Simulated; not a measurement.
# 1T-PbClBr monolayer in a perpendicular field

Aim: how the 1T-PbClBr monolayer screens a field along its normal, and what the field does to its bands. A positive field points along +c.

Calculated with an electronic-structure code; plane-wave DFT, PBE-D3(BJ), built-in PAW, in the first sound run; inputs show where later runs differ.

### 1. The starting structure

The cell holds 3 atoms: 1 Br, 1 Pb and 1 Cl. Its edges and angles: a = 3.500 Å, b = 3.500 Å, c = 36.992 Å, α = 90.0°, β = 90.0°, γ = 120.0°. Vacuum lies along c.

### 2. Relaxing the slab

The starting cell is a guess, so the in-plane lattice and the atoms are relaxed first, with the slab cut off from its images along the normal.

Contents of input.yaml:

```yaml
crystal:
  lattice:
    - [3.499742, 0.0, 0.0]
    - [-1.749871, 3.0308654787, 0.0]
    - [0.0, 0.0, 36.9918058107]
  atoms:
    - { symbol: Br, position: [0.6666666667, 0.3333333333, 0.459561236] }
    - { symbol: Pb, position: [0.0, 0.0, 0.5040937073] }
    - { symbol: Cl, position: [0.3333333333, 0.6666666667, 0.540438764] }
  periodic: [true, true, false]
kpoints:
  mp_grid: { grid: [12, 12, 1] }
hamiltonian:
  xc: pbe
  dispersion: d3bj
scf:
  occupations: { method: fermi_dirac, width: 0.05 }
  convergence: { dr2_threshold: 1.0e-09 }
relax:
  f_tol: 0.004
  max_steps: 90
  cell: {}
output:
  write_potential: true
  write_density: true
  volumetric_format: npy
```

Run with:

```console
$ dft run input.yaml --threads 2 --pin off --max-ram 3072MiB --backend cpu --events-out ev --progress --plain --runs-dir out
```

Numbers of over 12 decimals in the logs are rounded to 6 here.

What it wrote:

```text
Warning: relax.cell: scf.convergence.dr2_threshold = 1e-9 eV is looser than the 1.77738787723e-10 eV advised for a relaxation that steers and ends on the stress (1e-10 eV for each atom of the cell: 3, times the square of relax.cell.stress_2d_tol = 0.05 N/m over 13.0 Å (the atoms' height at the walk's start and 5 Å past either face), 3.849e-2 GPa, over a crystal's default 0.05). What an SCF threshold leaves in a stress goes as its square root, and in the free energy as the threshold itself, and one threshold admits the most on a small cell: [figures from the program's tests cut] Set scf.convergence.dr2_threshold to 1.77738787723e-10 eV or tighter. [rest of the remark cut]
Engine: dft, aarch64-unknown-linux-gnu
Pseudopotentials: kind: paw
Pseudopotential: Br, paw, valence charge 7, recommended cutoff 420 eV (normal), Br.paw
Pseudopotential: Pb, paw, valence charge 14, recommended cutoff 420 eV (normal), Pb.paw
Pseudopotential: Cl, paw, valence charge 7, recommended cutoff 420 eV (normal), Cl.paw
Functional definition: PBE
  parameter kappa = 0.804
  parameter beta = 0.066725
  exchange = pbe_x(kappa = kappa, mu = beta*pi^2/3)
  correlation = pbe_c(beta = beta)
Crystal: 3 atoms, lattice volume = 392.381 Å³
Basis set: ecut = 420 eV, 7629 PW (Γ), exchange–correlation on 48×48×500 points (8 copies of the dense FFT grid, shifted against one another)
Bands: 18, of which v1, the nominal top of the filled ones, is band 14 counted from 1 (13 counted from 0)
Symmetry: 6 space group operations
Space group: P3m1 (ITA 156), of the structure as read, at distance tolerance 7.3e-5 Å
k-points: 19 of 144 (time reversal used)
Non-local potential: Br, projectors of the file, l = 0: 2, l = 1: 2, l = 2: 2
Non-local potential: Pb, projectors of the file, l = 0: 2, l = 1: 2, l = 2: 2, l = 3: 2
Non-local potential: Cl, projectors of the file, l = 0: 2, l = 1: 2, l = 2: 2
PAW form: soft (Blöchl's): semilocal exchange-correlation on the pseudo side does not see the compensation charge
PAW one-centre angular grid: Br, 110 points (default); XC on 64 Gauss nodes
PAW one-centre angular grid: Pb, 590 points (default); XC on 64 Gauss nodes
PAW one-centre angular grid: Cl, 110 points (default); XC on 64 Gauss nodes
Initial density: superposition of atomic densities (neutral atoms: chi_scale 0, normalization atom), corrected by the library's trained network
Initial wavefunctions: pseudopotential atomic-orbital guess
Functional: x = pbe(κ = 0.804, μ = 0.219515), c = pbe(β = 0.066725)
SCF iter   1: F=—  HF=-15768.155977 eV  |F-HF|=—  |Δ(HF+E_count)|=         —  Δρ=1.60e-3  dr2=1.94e-2  ethr=1.77e-3  ⟨swp⟩=19.4  Hψ=4283  notcnv=0
preconditioner: auto → Resta (q_TF=auto, 1.757 Å⁻¹)  ε∞=1.4  [insulator: Δε(μ)=2.136 eV  Ē_g=15.571 eV  σ=0.050 eV  W_gap=1.00  n_scr=20 (ndim 8)  ℏωp=9.9 eV  f_vac=0.809  D(μ)=0.00/eV (n_scr^D=0)  ε∞_Penn≈1.4  vacuum switching on, ρ_ref=1.8e-2 e/Å³]
SCF iter   2: F=—  HF=-15768.154964 eV  |F-HF|=—  |Δ(HF+E_count)|=   1.01e-3  Δρ=1.04e-3  dr2=2.12e-2  ethr=6.92e-5  ⟨swp⟩=4.7  Hψ=1217  notcnv=0
SCF iter   3: F=—  HF=-15768.154734 eV  |F-HF|=—  |Δ(HF+E_count)|=   2.30e-4  Δρ=8.62e-4  dr2=1.69e-2  ethr=6.92e-5  ⟨swp⟩=5.0  Hψ=844  notcnv=0
SCF iter   4: F=—  HF=-15768.153183 eV  |F-HF|=—  |Δ(HF+E_count)|=   1.55e-3  Δρ=3.34e-4  dr2=1.10e-3  ethr=6.04e-5  ⟨swp⟩=2.9  Hψ=504  notcnv=0
SCF iter   5: F=—  HF=-15768.153154 eV  |F-HF|=—  |Δ(HF+E_count)|=   2.85e-5  Δρ=9.70e-5  dr2=7.14e-5  ethr=3.92e-6  ⟨swp⟩=3.1  Hψ=759  notcnv=0
SCF iter   6: F=—  HF=-15768.153208 eV  |F-HF|=—  |Δ(HF+E_count)|=   5.41e-5  Δρ=2.87e-5  dr2=3.99e-6  ethr=2.55e-7  ⟨swp⟩=3.5  Hψ=856  notcnv=0
SCF iter   7: F=—  HF=-15768.153209 eV  |F-HF|=—  |Δ(HF+E_count)|=   1.11e-6  Δρ=1.84e-5  dr2=2.46e-6  ethr=1.42e-8  ⟨swp⟩=3.2  Hψ=824  notcnv=0
SCF iter   8: F=—  HF=-15768.153193 eV  |F-HF|=—  |Δ(HF+E_count)|=   1.69e-5  Δρ=8.58e-6  dr2=8.01e-7  ethr=8.78e-9  ⟨swp⟩=2.3  Hψ=636  notcnv=0
SCF iter   9: F=—  HF=-15768.153192 eV  |F-HF|=—  |Δ(HF+E_count)|=   1.60e-7  Δρ=1.88e-6  dr2=3.21e-8  ethr=2.86e-9  ⟨swp⟩=3.1  Hψ=674  notcnv=0
SCF iter  10: F=—  HF=-15768.153192 eV  |F-HF|=—  |Δ(HF+E_count)|=   7.14e-9  Δρ=3.73e-7  dr2=1.01e-9  ethr=1.14e-10  ⟨swp⟩=3.2  Hψ=811  notcnv=0
SCF iter  11: F=-15768.153192 eV  HF=-15768.153192 eV  |F-HF|=3.46e-11  |Δ(HF+E_count)|=  7.28e-11  Δρ=7.89e-8  dr2=4.48e-11  ethr=3.57e-12  ⟨swp⟩=12.7  Hψ=3086  notcnv=0
SCF 1 converged in 11 iterations: F = -15768.153192 eV  dr2 = 4.48e-11
  greatest PAW one-centre occupation: 0.985 electrons in one spin orbital (limit 2), on the Pb atom at site 1 (counted from 0), in its partial waves of l = 2
relax step   1: F+E_penalty+E_count = -15768.15319235 eV  Δ(F+E_penalty+E_count) = +0.000e0 eV  max|allowed force component| = 6.796e0 eV/Å  Δτ_max = 0.0000 Å  P = +32.634 N/m  Ω = 392.381 Å³  fix = [c, alpha, beta]  reactions: c +0.000 N/m  (11 SCF iters, accepted)
Crystal: 3 atoms, lattice volume = 402.806 Å³
Basis set: ecut = 420 eV, 7749 PW (Γ), exchange–correlation on 48×48×500 points (8 copies of the dense FFT grid, shifted against one another)
Initial density: handed on by an earlier stage of this run
Initial wavefunctions: those handed on with the density
iter 1 solved again at ethr=5.34e-4 eV; its pass at ethr=3.10e-3 eV (dr2=1.49e-1 eV) is discarded
SCF iter   1: F=—  HF=-15770.492666 eV  |F-HF|=—  |Δ(HF+E_count)|=         —  Δρ=3.23e-3  dr2=1.47e-1  ethr=5.34e-4  ⟨swp⟩=1.9  Hψ=3169  notcnv=0
preconditioner: auto → Resta (q_TF=auto, 1.749 Å⁻¹)  ε∞=1.4  [insulator: Δε(μ)=2.649 eV  Ē_g=14.901 eV  σ=0.050 eV  W_gap=1.00  n_scr=20 (ndim 8)  ℏωp=9.8 eV  f_vac=0.802  D(μ)=0.00/eV (n_scr^D=0)  ε∞_Penn≈1.4  vacuum switching on, ρ_ref=1.6e-2 e/Å³]
SCF iter   2: F=—  HF=-15770.465943 eV  |F-HF|=—  |Δ(HF+E_count)|=   2.67e-2  Δρ=1.63e-3  dr2=4.96e-2  ethr=5.26e-4  ⟨swp⟩=4.5  Hψ=730  notcnv=0
SCF iter   3: F=—  HF=-15770.459861 eV  |F-HF|=—  |Δ(HF+E_count)|=   6.08e-3  Δρ=9.91e-4  dr2=1.92e-2  ethr=1.77e-4  ⟨swp⟩=4.3  Hψ=788  notcnv=0
SCF iter   4: F=—  HF=-15770.457747 eV  |F-HF|=—  |Δ(HF+E_count)|=   2.11e-3  Δρ=5.94e-4  dr2=9.47e-4  ethr=6.86e-5  ⟨swp⟩=2.6  Hψ=529  notcnv=0
SCF iter   5: F=—  HF=-15770.457984 eV  |F-HF|=—  |Δ(HF+E_count)|=   2.36e-4  Δρ=1.98e-4  dr2=1.57e-4  ethr=3.38e-6  ⟨swp⟩=3.2  Hψ=722  notcnv=0
SCF iter   6: F=—  HF=-15770.458010 eV  |F-HF|=—  |Δ(HF+E_count)|=   2.67e-5  Δρ=5.39e-5  dr2=7.47e-6  ethr=5.59e-7  ⟨swp⟩=2.9  Hψ=662  notcnv=0
SCF iter   7: F=—  HF=-15770.458012 eV  |F-HF|=—  |Δ(HF+E_count)|=   1.34e-6  Δρ=1.07e-5  dr2=3.67e-7  ethr=2.67e-8  ⟨swp⟩=3.5  Hψ=783  notcnv=0
[...]
relax step   5: F+E_penalty+E_count = -15772.54404317 eV  Δ(F+E_penalty+E_count) = -1.933e-1 eV  max|allowed force component| = 2.458e-2 eV/Å  Δτ_max = 0.0452 Å  P = +1.658 N/m  Ω = 523.843 Å³  energy of the carried Pulay correction = -2.915e-3 eV  fix = [c, alpha, beta]  reactions: c +0.000 N/m  (9 SCF iters, accepted)
relax step   6: F+E_penalty+E_count = -15772.60683579 eV  Δ(F+E_penalty+E_count) = -6.279e-2 eV  max|allowed force component| = 1.160e-1 eV/Å  Δτ_max = 0.0781 Å  P = -0.209 N/m  Ω = 569.260 Å³  energy of the carried Pulay correction = -3.740e-3 eV  fix = [c, alpha, beta]  reactions: c -0.000 N/m  (9 SCF iters, accepted)
relax step   7: F+E_penalty+E_count = -15772.60853663 eV  Δ(F+E_penalty+E_count) = -1.701e-3 eV  max|allowed force component| = 6.978e-2 eV/Å  Δτ_max = 0.0118 Å  P = -0.117 N/m  Ω = 569.774 Å³  energy of the carried Pulay correction = -3.749e-3 eV  fix = [c, alpha, beta]  reactions: c -0.000 N/m  (7 SCF iters, accepted)
relax step   8: F+E_penalty+E_count = -15772.60940263 eV  Δ(F+E_penalty+E_count) = -8.660e-4 eV  max|allowed force component| = 5.046e-3 eV/Å  Δτ_max = 0.0171 Å  P = +0.003 N/m  Ω = 570.701 Å³  energy of the carried Pulay correction = -3.765e-3 eV  fix = [c, alpha, beta]  reactions: c +0.000 N/m  (8 SCF iters, accepted)
relax step   9: F+E_penalty+E_count = -15772.60940317 eV  Δ(F+E_penalty+E_count) = -5.438e-7 eV  max|allowed force component| = 4.015e-4 eV/Å  Δτ_max = 0.0004 Å  P = -0.000 N/m  Ω = 570.773 Å³  energy of the carried Pulay correction = -3.766e-3 eV  fix = [c, alpha, beta]  reactions: c -0.000 N/m  (5 SCF iters, accepted)
relax step  10: F+E_penalty+E_count = -15772.65819600 eV  Δ(F+E_penalty+E_count) = -4.879e-2 eV  max|allowed force component| = 6.789e-4 eV/Å  Δτ_max = 0.0000 Å  P = +0.742 N/m  Ω = 570.773 Å³  fix = [c, alpha, beta]  reactions: c +0.000 N/m  stress off target by 7.42e-1 N/m on what of the cell is left free  SCF on the basis re-selected at this cell (its energy is not comparable with the rows above)  (8 SCF iters)
relax step  11: F+E_penalty+E_count = -15772.67730938 eV  Δ(F+E_penalty+E_count) = -1.911e-2 eV  max|allowed force component| = 1.195e-2 eV/Å  Δτ_max = 0.0483 Å  P = +0.289 N/m  Ω = 592.916 Å³  energy of the carried Pulay correction = -2.901e-4 eV  fix = [c, alpha, beta]  reactions: c +0.000 N/m  (8 SCF iters, accepted)
relax step  12: F+E_penalty+E_count = -15772.68148386 eV  Δ(F+E_penalty+E_count) = -4.174e-3 eV  max|allowed force component| = 3.706e-3 eV/Å  Δτ_max = 0.0382 Å  P = +0.009 N/m  Ω = 609.158 Å³  energy of the carried Pulay correction = -5.099e-4 eV  fix = [c, alpha, beta]  reactions: c +0.000 N/m  (8 SCF iters, accepted)
iter 1 solved again at ethr=1.47e-6 eV; its pass at ethr=3.10e-3 eV (dr2=4.11e-4 eV) is discarded
SCF iter   1: F=—  HF=-15772.681799 eV  |F-HF|=—  |Δ(HF+E_count)|=         —  Δρ=2.80e-5  dr2=9.05e-7  ethr=1.47e-6  ⟨swp⟩=4.6  Hψ=4223  notcnv=0
eigensolver tolerance schedule: the retry pair's looser diagonalisation over-reported the residual by 452.64 of it (diagonalisation noise at 0.27 of the residual, at the tolerance the schedule requests for it); recorded, not acted on — ethr = c·dr2/N_el stays at c = 1.0e-1
preconditioner: auto → Resta (q_TF=auto, 1.633 Å⁻¹)  ε∞=1.3  [insulator: Δε(μ)=2.984 eV  Ē_g=13.843 eV  σ=0.050 eV  W_gap=1.00  n_scr=18 (ndim 8)  ℏωp=8.0 eV  f_vac=0.812  D(μ)=0.00/eV (n_scr^D=0)  ε∞_Penn≈1.3  vacuum switching on, ρ_ref=1.4e-2 e/Å³]
SCF iter   2: F=—  HF=-15772.681910 eV  |F-HF|=—  |Δ(HF+E_count)|=   1.11e-4  Δρ=1.28e-5  dr2=1.55e-7  ethr=3.23e-9  ⟨swp⟩=3.9  Hψ=1001  notcnv=0
SCF iter   3: F=—  HF=-15772.681940 eV  |F-HF|=—  |Δ(HF+E_count)|=   2.99e-5  Δρ=3.30e-6  dr2=4.85e-8  ethr=5.54e-10  ⟨swp⟩=2.5  Hψ=600  notcnv=0
SCF iter   4: F=—  HF=-15772.681944 eV  |F-HF|=—  |Δ(HF+E_count)|=   3.44e-6  Δρ=1.34e-6  dr2=4.49e-8  ethr=1.73e-10  ⟨swp⟩=3.5  Hψ=693  notcnv=0
SCF iter   5: F=-15772.681945 eV  HF=-15772.681944 eV  |F-HF|=2.12e-7  |Δ(HF+E_count)|=   6.17e-7  Δρ=4.64e-7  dr2=7.97e-10  ethr=3.57e-12  ⟨swp⟩=15.6  Hψ=3394  notcnv=0
SCF 13 converged in 5 iterations: F = -15772.681945 eV  dr2 = 7.97e-10
relax step  13: F+E_penalty+E_count = -15772.68194451 eV  Δ(F+E_penalty+E_count) = -4.607e-4 eV  max|allowed force component| = 3.748e-3 eV/Å  Δτ_max = 0.0000 Å  P = +0.008 N/m  Ω = 609.158 Å³  fix = [c, alpha, beta]  reactions: c +0.000 N/m  stress off target by 7.58e-3 N/m on what of the cell is left free  SCF on the basis re-selected at this cell (its energy is not comparable with the rows above)  (5 SCF iters)
basis re-selected at this cell: Δ(F+E_penalty+E_count) = -4.607e-4 eV, ΔP = -0.002 N/m vs the last step (what re-selecting the basis moved, of the pressure what is left beyond the Pulay correction that the steps carried, after the strain that the cell walked since its last selection, with what the two solves' SCF thresholds leave and, on support functions, any second-order correction that the steps lacked; it is no m [...]
WARN: The output density's exchange-correlation potential varies sharply where the density is thin. Do not read a vacuum level from v_tot or v_xc, or from such a field of the output density. On a cell that repeats whose density bears no net charge and no dipole along the vacuum's axis use v_es (v_loc + v_h of the components); under efield.dipole_correction with no amplitude use v_es + v_field, which holds any externa [...]
SCF converged after 5 iterations
Free energy (F): -15772.681945 eV
Harris-Foulkes:  -15772.681944 eV  (|F-HF|=2.12e-7)
Internal energy: -15772.681945 eV  (E = F + TS)
E sigma→0 (E₀):  -15772.681945 eV
Fermi energy:    -5.604646 eV
--- Per-component energies (eV) ---
  E_band       = -438.102744
  E_kinetic    = 579.307843
  E_local      = -35324.277720  (includes V_loc(G=0)·N_el)
  E_nonlocal   = 448.699418
  E_hartree    = 17276.308714
  E_xc         = -592.278050
  E_vxc        = -357.439725  (∫ρ·V_xc dr)
  E_paw        = -13307.930707  (= ΣΔE_a)
  E_vpaw       = -337.008908  (= ΣTr[D̂ρ^β])
  E_aug_tail   = 0.000136  (compensation charges beyond the density's cutoff)
  E_ewald      = 15147.966415
  E_disp       = -0.477994  (pairwise vdW)
  E_smearing   = -0.000000  (= −TS)
  E_closure    = -0.000000  (closes the sum)
  Σ components = -15772.681945   (vs F -15772.681945, Δ=0.00e0)
--- Forces (eV/Å), atoms counted from 1 ---
  atom   1  Br     0.00000000     0.00000000     0.00256593
  atom   2  Pb     0.00000000     0.00000000     0.00118113
  atom   3  Cl    -0.00000000    -0.00000000    -0.00374844
  max |Σ_I F_I| component: 1.38e-6 eV/Å
--- 2D stress c σ (N/m, compression-positive) ---
        0.007578       0.000000       0.000000
        0.000000       0.007578      -0.000000
        0.000000      -0.000000       0.000000
  P = ½ c Tr σ = 0.0076 N/m
--- Band table (eV; the first three rows and the last of 19) ---
  k-point 0: bands = [... 10 lower, -8.2885, -7.9451, -7.9451, -7.5987, -4.1849, -2.5156, -2.5156, -0.6128]
  k-point 1: bands = [... 10 lower, -8.2833, -8.0991, -7.9547, -7.4752, -4.0048, -2.6476, -2.4578, -0.4684]
  k-point 2: bands = [... 10 lower, -8.4380, -8.2081, -7.9811, -7.3242, -3.6369, -2.7742, -2.3121, -0.2123]
  k-point 18: bands = [... 10 lower, -9.3051, -8.2501, -8.1267, -7.1691, -2.4273, -2.3090, -1.9070, 1.3129]
--- Relaxed structure (11 steps of the walk, 11 accepted, 2 SCFs on fresh bases) ---
  F+E_penalty+E_count = -15772.68194451 eV   max|allowed force component| = 3.748e-3 eV/Å   (the final SCF, on the basis selected at the relaxed cell)
  cell:  # Å, volume = 609.1576 Å³
    - [4.360605, 0, 0]
    - [-2.180302, 3.776395, 0]
    - [0, 0, 36.9918058107]
  atoms:
    - { symbol: Br, position: [0.666667, 0.333333, 0.456706] }
    - { symbol: Pb, position: [0, 0, 0.503533] }
    - { symbol: Cl, position: [0.333333, 0.666667, 0.543855] }
```

Elapsed: 1.9 min, on 2 threads of Arm Neoverse V1, shared host; peak memory 0.75 GiB; 3.7 min of CPU time.

Step by step:

```
step  energy less that of the first step (eV)  largest force component (eV/Å)  volume (Å³)
   1                                   0.0000                          6.7960       392.38
   2                                  -2.3048                          3.9932       402.81
   3                                  -3.7799                          1.0628       439.14
   4                                  -4.1976                          0.2908       480.54
   5                                  -4.3909                          0.0246       523.84
   6                                  -4.4536                          0.1160       569.26
   7                                  -4.4553                          0.0698       569.77
   8                                  -4.4562                          0.0050       570.70
   9                                  -4.4562                          0.0004       570.77
 10*                                  -4.5050                          0.0007       570.77
  11                                  -4.5241                          0.0120       592.92
  12                                  -4.5283                          0.0037       609.16
 13*                                  -4.5288                          0.0037       609.16
```

Relaxation steps marked * repeat the geometry before them on a plane-wave basis chosen anew for their cell, so energy and pressure can jump there.

The run keeps the 6 symmetry operations that it works with, so distortions that break them were not tested.

```
cell as run  before  after   change
      a (Å)   3.500  4.361  +24.6 %
      b (Å)   3.500  4.361  +24.6 %
```

The atoms that moved most (Å, along periodic axes as changes of fractional coordinates times the final cell, across vacuum about the mean position):

```
atom     dx     dy      dz  length
 Cl3  0.000  0.000   0.126   0.126
 Br1  0.000  0.000  -0.106   0.106
 Pb2  0.000  0.000  -0.021   0.021
```

Final coordinates:

```xyz
3
Lattice="4.3606 0.0000 0.0000 -2.1803 3.7764 0.0000 0.0000 0.0000 36.9918" Properties=species:S:1:pos:R:3
Br    2.1803    1.2588   16.8944
Pb    0.0000    0.0000   18.6266
Cl    0.0000    2.5176   20.1182
```

Numbers from this step:

| Item | Value |
| --- | --- |
| gap on the k-mesh | 2.984 eV |

The lattice constant a goes from 3.500 to 4.361 Å.

(Part 1 of 3 ends here.)

[Logs are printed without paths, hosts, clocks, repeated set-up lines and the standing remarks that a program may print on its own settings, such as how far it seeks lower states.]

[Hosts, paths, dates, database ids (printed as entryN), source tags and the programs' standing remarks are cut or masked in the printed files.]

[Maps of the electrostatic potential energy from the program leave out the sawtooth potential of an applied field or a dipole correction, so their vacuum need not be flat; planar profiles and work functions include it.]
